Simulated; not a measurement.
# Simulated STM of Rh(110)-(2x1)-N added row, part 3 of 3

Aim: Tersoff-Hamann images and vacuum spectra of Rh(110)-(2x1)-N added row.

Plane-wave DFT, PBEsol, built-in PAW (the session's first sound run).

So far, work function, upper face (eV): step 2 (relaxing the slab) 4.98; step 3 (band densities for the images) 4.97.

## 4. The same run with other settings

Level of this step: plane-wave DFT, PBEsol, built-in PAW; Tersoff-Hamann images.

A run with a changed input: it repeats the earlier run that gave the images with kpoints.mp_grid.grid from [16, 12, 1] to [4, 3, 1]; its output block differs too.

Contents of input.yaml:

```yaml
crystal:
  lattice:
    - [3.8, 0.0, 0.0]
    - [0.0, 5.374011537, 0.0]
    - [0.0, 0.0, 22.474011537]
  atoms:
    - { symbol: Rh, position: [0.0, 0.0, 0.3782146319] }
    - { symbol: Rh, position: [0.0, 0.5, 0.3782146319] }
    - { symbol: Rh, position: [0.5, 0.25, 0.43799492] }
    - { symbol: Rh, position: [0.5, 0.75, 0.43799492] }
    - { symbol: Rh, position: [0.0, 0.0, 0.4917588704] }
    - { symbol: Rh, position: [0.0, 0.5, 0.4968008728] }
    - { symbol: Rh, position: [0.5, 0.2598271524, 0.5555173441] }
    - { symbol: Rh, position: [0.5, 0.7401728476, 0.5555173441] }
    - { symbol: Rh, position: [0.0, 0.0, 0.6112195898] }
    - { symbol: "N", position: [0.5, 0.0, 0.6164715667] }
kpoints:
  mp_grid: { grid: [4, 3, 1] }
hamiltonian:
  xc: pbesol
scf:
  occupations: { method: fermi_dirac, width: 0.05 }
  convergence: { dr2_threshold: 1.0e-09 }
  n_extra_bands: 22
efield:
  axis: 3
  dipole_correction: true
  ramp_position: 0.97
  ramp_width: 0.06
output:
  band_densities: [{ e_range: [-1.0, 0] }, { e_range: [0, 1.0] }]
  write_potential: true
  write_density: true
  volumetric_format: npy
```

The run is started by

```bash
$ dft run input.yaml --threads 4 --pin off --max-ram 6144MiB --backend cpu --events-out ev --progress --plain --runs-dir out
```

Numbers of over 12 decimals in the logs are rounded to 6 here.

What it wrote:

```text
[...]
Crystal: 10 atoms, lattice volume = 458.947 Å³
Basis set: ecut = 420 eV, 8919 PW (Γ)
Bands: 101, of which v1, the nominal top of the filled ones, is band 79 counted from 1 (78 counted from 0)
Symmetry: 4 space group operations
[...]
k-points: 6 of 12
[...]
SCF iter   1: F=—  HF=-57420.531011 eV  |F-HF|=—  |Δ(HF+E_count)|=         —  Δρ=1.18e-2  dr2=8.66e-1  ethr=1.77e-3  p=-0.038 e·Å  D=-1.50e-2 V/Å  ΔV_dip=0.34 eV  dr2_dipole=1.09e-1  V_vac-E_F(+/−)=4.75/4.41 eV  ⟨swp⟩=7.8  Hψ=2655  notcnv=0  defer=20
[...]
SCF iter  13: F=-57420.446609 eV  HF=-57420.446609 eV  |F-HF|=3.27e-10  |Δ(HF+E_count)|=   7.65e-9  Δρ=2.09e-7  dr2=2.19e-10  ethr=1.00e-12  p=-0.035 e·Å  D=-1.39e-2 V/Å  ΔV_dip=0.31 eV  dr2_dipole=2.46e-12  V_vac-E_F(+/−)=5.04/4.73 eV  ⟨swp⟩=15.8  Hψ=2193  notcnv=0
SCF 1 converged in 13 iterations: F = -57420.446609 eV  dr2 = 2.19e-10
[...]
SCF converged after 13 iterations
Free energy (F): -57420.446609 eV
[...]
Internal energy: -57420.293575 eV  (E = F + TS)
E sigma→0 (E₀):  -57420.370092 eV
Entropy (-TS):   -0.153034 eV (-15.303 meV/atom)
Fermi energy:    2.619455 eV
Dipole field:    D = -0.013868 V/Å  (p = -0.035173 e·Å, saw-weighted, corrected)
Work function:   Φ+ = 5.0446 eV   Φ− = 4.7329 eV
[...]
--- Band table (eV; the first three rows and the last of 6) ---
  k-point 0: bands = [... 75 lower, 2.2619, 2.7081, 2.7129, 2.7420, 2.9100, 2.9699, 3.0077, 3.4520, ... 18 higher]
  k-point 1: bands = [... 75 lower, 2.2165, 2.2825, 2.4221, 2.4963, 2.6341, 2.7223, 2.8508, 2.9835, ... 18 higher]
  k-point 2: bands = [... 75 lower, 2.3960, 2.4148, 2.4932, 2.6213, 2.6246, 3.1412, 3.1695, 3.1845, ... 18 higher]
  k-point 5: bands = [... 75 lower, 2.0951, 2.2181, 2.2389, 2.4407, 2.5057, 2.5491, 2.7196, 3.1077, ... 18 higher]
--- Band densities, each state counted as filled ---
  window                                       electrons  max residual (eV)  cut levels
  e_range: [-1, 0]                             15.500000             3.9e-6           0
  e_range: [0, 1]                              13.500000             4.5e-4           0
```

Elapsed: 11 s, on 4 threads of Arm Neoverse V1, shared host; peak memory 1.2 GiB; 44 s of CPU time.

| quantity | this run | earlier run | difference |
| --- | --- | --- | --- |
| work function, upper face (eV) | 5.045 | 4.974 | 0.071 |
| work function, lower face (eV) | 4.733 | 4.704 | 0.029 |
| dipole along the normal (e·Å) | -0.03517 | -0.03051 | -0.0047 |
| decay constant at -1 V (Å⁻¹) | 1.286 | 1.282 | 0.0043 |
| corrugation at -1 V, setpoint from 3 Å (Å) | 0.9403 | 1.060 | -0.12 |
| decay constant at +1 V (Å⁻¹) | 1.183 | 1.187 | -0.0035 |
| corrugation at +1 V, setpoint from 3 Å (Å) | 1.851 | 1.414 | 0.44 |

What moves beyond 0.01 in its unit (for the dipole 0.5 % and 5e-5 e·Å, for corrugations under 0.1 Å a tenth of their size): corrugation at +1 V, setpoint from 3 Å (+0.437 Å), dipole along the normal (-0.00467 e·Å), corrugation at -1 V, setpoint from 3 Å (-0.12 Å), work function, upper face (+0.0707 eV) and work function, lower face (+0.0294 eV).

The change shows in the results, which are not taken further.

## 5. Varying the input: scf.n_extra_bands = 4

Another changed input: it repeats the earlier run that gave the images with scf.n_extra_bands from 22 to 4; its output block differs too.

Edit input.yaml of step 4 so:

```diff
@@ -17,3 +17,3 @@
 kpoints:
-  mp_grid: { grid: [4, 3, 1] }
+  mp_grid: { grid: [16, 12, 1] }
 hamiltonian:
@@ -23,3 +23,3 @@
   convergence: { dr2_threshold: 1.0e-09 }
-  n_extra_bands: 22
+  n_extra_bands: 4
 efield:
```

What it wrote:

```text
[...]
Crystal: 10 atoms, lattice volume = 458.947 Å³
Basis set: ecut = 420 eV, 8919 PW (Γ)
Bands: 83, of which v1, the nominal top of the filled ones, is band 79 counted from 1 (78 counted from 0)
Symmetry: 4 space group operations
[...]
k-points: 63 of 192
[...]
SCF iter   1: F=—  HF=-57420.579723 eV  |F-HF|=—  |Δ(HF+E_count)|=         —  Δρ=1.13e-2  dr2=1.24e0  ethr=1.77e-3  p=-0.038 e·Å  D=-1.50e-2 V/Å  ΔV_dip=0.34 eV  dr2_dipole=2.43e-1  V_vac-E_F(+/−)=4.71/4.37 eV  ⟨swp⟩=7.2  Hψ=22689  notcnv=0
[...]
SCF iter  12: F=-57420.497352 eV  HF=-57420.497352 eV  |F-HF|=1.73e-9  |Δ(HF+E_count)|=   1.42e-8  Δρ=3.59e-7  dr2=8.60e-10  ethr=1.00e-12  p=-0.031 e·Å  D=-1.20e-2 V/Å  ΔV_dip=0.27 eV  dr2_dipole=7.59e-16  V_vac-E_F(+/−)=4.97/4.70 eV  ⟨swp⟩=2.3  Hψ=15678  notcnv=0
SCF 1 converged in 12 iterations: F = -57420.497352 eV  dr2 = 8.60e-10
[...]
NSCF: frozen V_eff on 63 k-points
efield: sawtooth ramp at fractional position 0.9700 (kept from the solve that this one continues, or follows in the run), width 0.0600; the density the first Hamiltonian is built on has a dipole p = -0.031 e·Å; the dipole correction subtracts the counter field D = -1.20e-2 V/Å, which shifts the + side's vacuum level by +0.27 eV against the − side's; the planar-averaged density in the ramp window peaks in size at 3.1e-6 e/Å³
[...]
SCF converged after 12 iterations
Free energy (F): -57420.497352 eV
[...]
Internal energy: -57420.366825 eV  (E = F + TS)
E sigma→0 (E₀):  -57420.432088 eV
Entropy (-TS):   -0.130527 eV (-13.053 meV/atom)
Fermi energy:    2.673299 eV
Dipole field:    D = -0.012029 V/Å  (p = -0.030510 e·Å, saw-weighted, corrected)
Work function:   Φ+ = 4.9739 eV   Φ− = 4.7035 eV
[...]
--- Band table (eV; the first three rows and the last of 63) ---
  k-point 0: bands = [... 75 lower, 2.2649, 2.7181, 2.7447, 2.7490, 2.9257, 2.9756, 3.0172, 3.4541]
  k-point 1: bands = [... 75 lower, 2.4024, 2.6000, 2.7434, 2.7551, 2.9422, 2.9623, 3.0066, 3.3958]
  k-point 2: bands = [... 75 lower, 2.3924, 2.5427, 2.6491, 2.7180, 2.8670, 2.9752, 3.0266, 3.2748]
  k-point 62: bands = [... 75 lower, 2.0660, 2.1048, 2.2324, 2.3916, 2.4333, 2.5178, 2.6993, 3.3559]
--- Band densities, each state counted as filled ---
  window                                       electrons  max residual (eV)  cut levels
  e_range: [-1, 0]                             15.229167             4.2e-6           0
  e_range: [0, 1]                              12.833333             3.6e-6           0
```

Wall time 3.9 min (4 threads); peak memory 2.8 GiB.

Tip height over the top atom over a1 and a2. Constant current at the density 8.779e-05 e/Å^3, sample bias -1 V.

Ten even steps from '0' (2.27 Å) to '9' (3.33 Å):
```
999999888777777777788899999
999998888777666677788889999
998888877766666666777888889
888877766655555555666777888
777666655544444444555666677
555555444333322333344455555
444433332221111112223333444
222222211100000000111222222
222211110000000000001111222
222222211100000000111222222
444433332221111112223333444
555555444333322333344455555
777666655544444444555666677
888877766655555555666777888
998888877766666666777888889
999998888777666677788889999
999999888777777777788899999
999999988877777777888999999
```
Columns: a1 from 0 to 0.963; rows upwards: a2 from 0 to 0.944.

Tip height over the top atom over a1 and a2. Constant current at the density 1.283e-04 e/Å^3, sample bias +1 V.

Values in Å, 12 rows by 16 columns, each cell a mean:
```
3.35 3.34 3.31 3.27 3.22 3.16 3.10 3.06 3.05 3.07 3.13 3.18 3.24 3.29 3.33 3.35
3.28 3.26 3.24 3.19 3.14 3.08 3.02 2.97 2.96 2.99 3.04 3.10 3.16 3.21 3.25 3.27
3.11 3.10 3.07 3.02 2.96 2.89 2.82 2.77 2.76 2.79 2.85 2.92 2.98 3.04 3.08 3.10
2.91 2.90 2.87 2.81 2.74 2.67 2.59 2.53 2.52 2.55 2.62 2.70 2.77 2.84 2.88 2.91
2.61 2.59 2.56 2.49 2.42 2.33 2.24 2.18 2.16 2.20 2.28 2.37 2.45 2.52 2.57 2.60
2.44 2.42 2.38 2.31 2.24 2.15 2.06 2.00 1.99 2.02 2.10 2.18 2.27 2.35 2.40 2.43
2.55 2.53 2.50 2.43 2.35 2.27 2.18 2.12 2.10 2.14 2.21 2.30 2.39 2.46 2.51 2.54
2.79 2.78 2.75 2.69 2.62 2.54 2.45 2.39 2.37 2.41 2.49 2.57 2.65 2.72 2.76 2.79
3.06 3.05 3.02 2.97 2.91 2.84 2.77 2.72 2.71 2.74 2.80 2.87 2.94 3.00 3.04 3.06
3.22 3.21 3.18 3.13 3.08 3.01 2.95 2.91 2.90 2.92 2.98 3.04 3.10 3.16 3.19 3.21
3.34 3.33 3.30 3.26 3.20 3.14 3.09 3.05 3.04 3.06 3.11 3.17 3.23 3.28 3.31 3.33
3.37 3.36 3.34 3.29 3.24 3.19 3.13 3.09 3.08 3.10 3.15 3.21 3.26 3.32 3.35 3.37
```
Columns: a1 from 0 to 0.963; rows upwards: a2 from 0 to 0.944.

| quantity | this run | earlier run | difference |
| --- | --- | --- | --- |
| work function, upper face (eV) | 4.974 | 4.974 | -9.3e-6 |
| work function, lower face (eV) | 4.704 | 4.704 | -2.5e-5 |
| dipole along the normal (e·Å) | -0.03051 | -0.03051 | -1.8e-6 |
| decay constant at -1 V (Å⁻¹) | 1.282 | 1.282 | -6.9e-6 |
| corrugation at -1 V, setpoint from 3 Å (Å) | 1.060 | 1.060 | -7.6e-7 |
| decay constant at +1 V (Å⁻¹) | 1.187 | 1.187 | -5.7e-6 |
| corrugation at +1 V, setpoint from 3 Å (Å) | 1.414 | 1.414 | -1.8e-6 |

Nothing in the table moves by 0.01 in its unit (for the dipole 0.5 % and 5e-5 e·Å).

## 6. Summary of results

| Item | Value |
| --- | --- |
| work function | 4.97 eV |
| filled states, sample bias -0.3 V, setpoint the mean density at 3 Å | corrugation 1.0 Å, highest over Rh |
| filled states, sample bias -0.3 V, setpoint the mean density at 5 Å | corrugation 0.49 Å, highest over Rh |
| filled states, sample bias -1 V, setpoint the mean density at 3 Å | corrugation 1.1 Å, highest over Rh |
| filled states, sample bias -1 V, setpoint the mean density at 5 Å | corrugation 0.46 Å, highest over Rh |
| filled states, sample bias -2 V, setpoint the mean density at 3 Å | corrugation 0.92 Å, highest over Rh |
| filled states, sample bias -2 V, setpoint the mean density at 5 Å | corrugation 0.44 Å, highest over Rh |
| empty states, sample bias +0.3 V, setpoint the mean density at 3 Å | corrugation 1.5 Å, highest over Rh |
| empty states, sample bias +0.3 V, setpoint the mean density at 5 Å | corrugation 0.77 Å, highest over Rh |
| empty states, sample bias +1 V, setpoint the mean density at 3 Å | corrugation 1.4 Å, highest over Rh |
| empty states, sample bias +1 V, setpoint the mean density at 5 Å | corrugation 0.62 Å, highest over Rh |
| empty states, sample bias +2 V, setpoint the mean density at 3 Å | corrugation 1.3 Å, highest over Rh |
| empty states, sample bias +2 V, setpoint the mean density at 5 Å | corrugation 0.63 Å, highest over Rh |

The bright spots lie over Rh in the filled states and over Rh in the empty states, with corrugations from 0.44 to 1.5 Å. Between 3 and 5 Å the density falls as exp(−2κz) with κ from 1.19 to 1.30 Å⁻¹, so the current drops by a factor of 11 to 14 per ångström. The Tersoff-Hamann model takes an s-wave tip and leaves out forces between tip and sample. The in-plane cell was held at the value typed in, not relaxed. Spin-orbit coupling is left out, which matters for the bands of elements this heavy.

[Logs are printed without paths, hosts, clocks, repeated set-up lines and the standing remarks that a program may print on its own settings, such as how far it seeks lower states.]

[Hosts, paths, dates, database ids (printed as entryN), source tags and the programs' standing remarks are cut or masked in the printed files.]
